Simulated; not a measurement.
**Moving the knobs of a GW run on Li3SI (antiperovskite) (Pm-3m)**

A base run on Li3SI (antiperovskite) (Pm-3m), then changed inputs.

Main program and level: unnamed code; G0W0 on PBE, plane waves, PAW.

Report form: the programs' logs are mostly left out.

The structure was built from a prototype and need not be the compound's stable phase.

### 1. Set-up

Symmetry: Pm-3m, No. 221, cubic system. Conventional cell: a = 4.737 Å, b = 4.737 Å, c = 4.737 Å, α = 90.00°, β = 90.00°, γ = 90.00°. Nearest to I lie 12 Li at 3.35 Å. S has 6 Li at 2.37 Å nearest. Li has 2 S at 2.37 Å and 4 I at 3.35 Å and 8 Li at 3.35 Å nearest. It derives from I1Li3S1. Farther neighbours and most contacts between anions are not listed.

Coordinates:

```cif
data_structure
_symmetry_space_group_name_H-M 'Pm-3m'
_symmetry_Int_Tables_number 221
_cell_length_a 4.7368
_cell_length_b 4.7368
_cell_length_c 4.7368
_cell_angle_alpha 90.000
_cell_angle_beta 90.000
_cell_angle_gamma 90.000
_cell_volume 106.28
loop_
_atom_site_label
_atom_site_type_symbol
_atom_site_symmetry_multiplicity
_atom_site_Wyckoff_symbol
_atom_site_fract_x
_atom_site_fract_y
_atom_site_fract_z
_atom_site_occupancy
I1 I 1 a 0.00000 0.00000 0.00000 1
S1 S 1 b 0.50000 0.50000 0.50000 1
Li1 Li 3 c 0.50000 0.50000 0.00000 1
```

The structure was relaxed with PBE. The structure type comes from a generator and need not be one that this composition takes. The runs that relaxed it are not among those shown. Spin-orbit coupling is left out unless a step names it. The default PAW set here is soft_2. Its files were made with PBE.

### 2. The base run: 2×2×2 mesh, 147 empty bands, screening to 72 eV

Now the one-shot GW correction: screening in the RPA, then the self-energy of the levels asked for.

Input file input.yaml:

```yaml
crystal:
  lattice:
    - [4.7368166536, 0.0, 0.0]
    - [0.0, 4.7368166536, 0.0]
    - [0.0, 0.0, 4.7368166536]
  atoms:
    - { symbol: I, position: [0.0, 0.0, 0.0] }
    - { symbol: S, position: [0.5, 0.5, 0.5] }
    - { symbol: Li, position: [0.5, 0.5, 0.0] }
    - { symbol: Li, position: [0.5, 0.0, 0.5] }
    - { symbol: Li, position: [0.0, 0.5, 0.5] }
kpoints:
  mp_grid: { grid: [2, 2, 2] }
hamiltonian:
  xc: pbe
scf:
  occupations: { method: fixed }
gw:
  n_empty_bands: 147
  ecut_chi: 72
  qp_bands: [v2, c2]
  qp_kpoints: band_edges
  screening: { model: contour_deformation }
```

Run with:

```bash
dft run input.yaml --threads 4 --pin off --max-ram 17510MiB --backend cpu --events-out ev --progress --plain --runs-dir out
```

Wall time 2.6 s (4 threads of Arm Neoverse V2, shared host); peak memory 0.54 GiB; 9.3 s of CPU time.

Numbers from this step:

```yaml
bands_summed: 163
rpa_eps_infinity_on_this_mesh_eigenvalues: 4.933, 4.933, 4.933
plane_waves_in_the_screening_matrix: 147
q_points_in_the_mesh: 8
g0w0_gap_on_the_mesh: 4.708 eV
k_of_the_valence_top: 0, -0.5, -0.5
k_of_the_conduction_bottom: 0, -0.5, -0.5
starting_gap_on_the_mesh: 3.520 eV
z_at_the_valence_top: 0.7628
z_at_the_conduction_bottom: 0.7996
least_direct_g0w0_gap_on_the_computed_points: 4.708 eV
```

The gap on the mesh goes from 3.52 eV to 4.71 eV, a correction of +1.19 eV. Between the two edge states, bare exchange in place of the xc potential would open the gap by 7.15 eV, and correlation takes back 5.96 eV.

### 3. Variant: larger pair-density box

Edit input.yaml of step 2 so:

```diff
@@ -18,4 +18,4 @@
 gw:
-  n_empty_bands: 147
-  ecut_chi: 72
+  n_empty_bands: 241
+  ecut_chi: 100
   qp_bands: [v2, c2]
@@ -23 +23,2 @@
   screening: { model: contour_deformation }
+  ecutfock_ratio: 2
```

Wall time 6.2 s (4 threads); peak memory 0.76 GiB.

The G0W0 gap on the mesh is 4.813 eV.

Against the base:

```tsv
setting	base	variant
empty bands	147	241
screening cutoff (eV)	72	100
ecutfock ratio	-	2
```

```tsv
quantity	variant	base
starting gap on the mesh	3.520	3.520
G0W0 gap on the mesh	4.813	4.708
least direct G0W0 gap on the computed points	4.813	4.708
Z at the valence top	0.761	0.763
Z at the conduction bottom	0.799	0.800
```

### 4. Variant: wavefunction cutoff

Edit input.yaml of step 3 so:

```diff
@@ -23,2 +23,3 @@
   screening: { model: contour_deformation }
-  ecutfock_ratio: 2
+basis:
+  ecutwfc: 700
```

Run time: 8.8 s. Hardware: 4 threads; peak memory 1.2 GiB.

The G0W0 gap on the mesh is 4.813 eV.

Against the base:

```tsv
setting	base	variant
empty bands	147	241
screening cutoff (eV)	72	100
typed cutoff	-	700
```

```tsv
quantity	variant	base
starting gap on the mesh	3.520	3.520
G0W0 gap on the mesh	4.813	4.708
least direct G0W0 gap on the computed points	4.813	4.708
Z at the valence top	0.761	0.763
Z at the conduction bottom	0.799	0.800
```

### 5. Summary of results

* base: 4.71 eV, 2.6 s
* larger pair-density box: 4.81 eV, 6.2 s
* wavefunction cutoff: 4.81 eV, 8.8 s

In words: Larger pair-density box: the gap moves by +0.10 eV and the time by a factor of 2.3. The variant differs from the base in empty bands, screening cutoff and ecutfock ratio together, so the change can't be laid to one of them. Wavefunction cutoff: the gap moves by +0.10 eV and the time by a factor of 3.3 (the plane-wave cutoff goes from 420 to 700 eV). The variant differs from the base in empty bands, screening cutoff and typed cutoff together, so the change can't be laid to one of them. All runs here use a coarse mesh and modest cutoffs; they test settings and are not final values. The 2×2×2 mesh is coarse for this cell (its supercell is 9 Å along the shortest edge). The RPA ε∞ on it, from the PBE start, is 4.93; such meshes misread the long-range screening, most where the gap is narrow. The many-body steps are scalar-relativistic: spin-orbit coupling is not in them.

[Paths, hosts, dates, memory and timing lines, banners, echoed tables and standing remarks are left out of the program output.]

[Logs are printed without paths, hosts, clocks, repeated set-up lines and the standing remarks that a program may print on its own settings, such as how far it seeks lower states.]

[Runs of the session that timed out or met a known fault of the program may be left out.]

[Cells called generated may have been cut or substituted from an entry of the Crystallography Open Database or the Materials Project.]

[Hosts, paths, dates, database ids (printed as entryN), source tags and the programs' standing remarks are cut or masked in the printed files.]
